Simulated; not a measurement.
The system is Rb/Au(111).

The structure is that after relaxation.

The cell holds 17 atoms: 16 Au and 1 Rb. Its edges and angles: a = 5.770 Å, b = 5.770 Å, c = 28.504 Å, α = 90.0°, β = 90.0°, γ = 60.0°. Vacuum lies along c.

```
Au Rb
1.0
     5.76999    0.00000    0.00000
     2.88500    4.99696    0.00000
     0.00000    0.00000   28.50358
Au Rb
16 1
Direct
  0.00000 0.00000 0.31575
  0.16667 0.16667 0.39839
  0.33271 0.33496 0.48058
  0.99592 0.99951 0.56246
  0.00000 0.50000 0.31575
  0.16667 0.66667 0.39839
  0.33379 0.83241 0.48022
  0.00094 0.49812 0.56620
  0.50000 0.00000 0.31575
  0.66667 0.16667 0.39839
  0.83232 0.33496 0.48058
  0.50457 0.99951 0.56246
  0.50000 0.50000 0.31575
  0.66667 0.66667 0.39839
  0.83447 0.83106 0.47952
  0.49935 0.50130 0.56649
  0.24693 0.00614 0.66236
```

Computed with an electronic-structure code: plane-wave DFT, PBEsol, built-in PAW. Run with cutoff 420 eV, 6×6×1 k-mesh, Fermi-Dirac occupations, smearing width 0.1 eV, metal Au, face 111, adsorbate Rb, site bridge, 4 layers, coverage 0.25 ML, cell 2x2. Values taken over the cell's volume include its vacuum.

Question: Give the density of states against energy at this level of theory.

An odd count of 313 valence electrons without spin polarisation leaves states at the Fermi level. Distinct peaks of the density of states stand at -4.45, -4.33, -4.12, -2.41 and -2.23 eV; the one at -2.23 eV is strongest.

The density of states has structure finer than the step of the table below, so its rows give means over 0.25 eV, whole bins alone (the curve runs from -8 to 1.98 eV). Peaks (eV: height): -4.450: 63.0, -4.330: 72.5, -4.120: 74.5, -3.430: 53.1, -2.410: 53.6, -2.230: 92.8, -1.980: 51.1.

The density of states by energy, zero at the Fermi level; means over each step:

```tsv
energy (eV)	density of states (states/eV a cell)
-7.75	2.24
-7.50	3.19
-7.25	5.03
-7.00	9.48
-6.75	16.5
-6.50	18.2
-6.25	29.3
-6.00	28.1
-5.75	18.7
-5.50	27.6
-5.25	22.1
-5.00	27.1
-4.75	31.0
-4.50	43.8
-4.25	48.2
-4.00	40.0
-3.75	26.5
-3.50	37.8
-3.25	27.3
-3.00	35.7
-2.75	39.4
-2.50	33.7
-2.25	37.1
-2.00	41.2
-1.75	19.6
-1.50	8.49
-1.25	4.29
-1.00	10.7
-0.75	3.40
-0.50	3.73
-0.25	4.79
0.00	7.82
0.25	6.33
0.50	6.12
0.75	5.47
1.00	5.82
1.25	5.87
1.50	8.17
1.75	8.86
```

Wall times in the study that this comes from, which may hold more runs than are used here, all on 4 threads of AMD EPYC 9R45 (Zen 5), shared host:

| run | level | formula | atoms | k-mesh | cutoff | wall time |
| --- | --- | --- | --- | --- | --- | --- |
| relaxation of atoms | PBEsol | Au | 4 | 12×12×1 | 420 eV | 8 s |
| relaxation of atoms and DOS | PBEsol | RbAu16 | 17 | 6×6×1 | 420 eV | 2 min |
| SCF | PBEsol | RbAu16 | 17 | 6×6×1 | 420 eV | 23 s |
| SCF | PBEsol | Au | 16 | 6×6×1 | 420 eV | 20 s |
| SCF | PBEsol, spin-polarised | Rb | 1 | 6×6×1 | 420 eV | 2.1 s |
| relaxation of atoms and DOS (altered settings) | PBEsol | RbAu16 | 17 | 6×6×1 | 450.3 eV | 4.3 min |
| relaxation of atoms (altered settings) | PBEsol | Au | 4 | 12×12×1 | 420 eV | 2.7 s |

[Logs are printed without paths, hosts, clocks, repeated set-up lines and the standing remarks that a program may print on its own settings, such as how far it seeks lower states.]

[Hosts, paths, dates, database ids (printed as entryN), source tags and the programs' standing remarks are cut or masked in the printed files.]

[Maps of the electrostatic potential energy from the program leave out the sawtooth potential of an applied field or a dipole correction, so their vacuum need not be flat; planar profiles and work functions include it.]
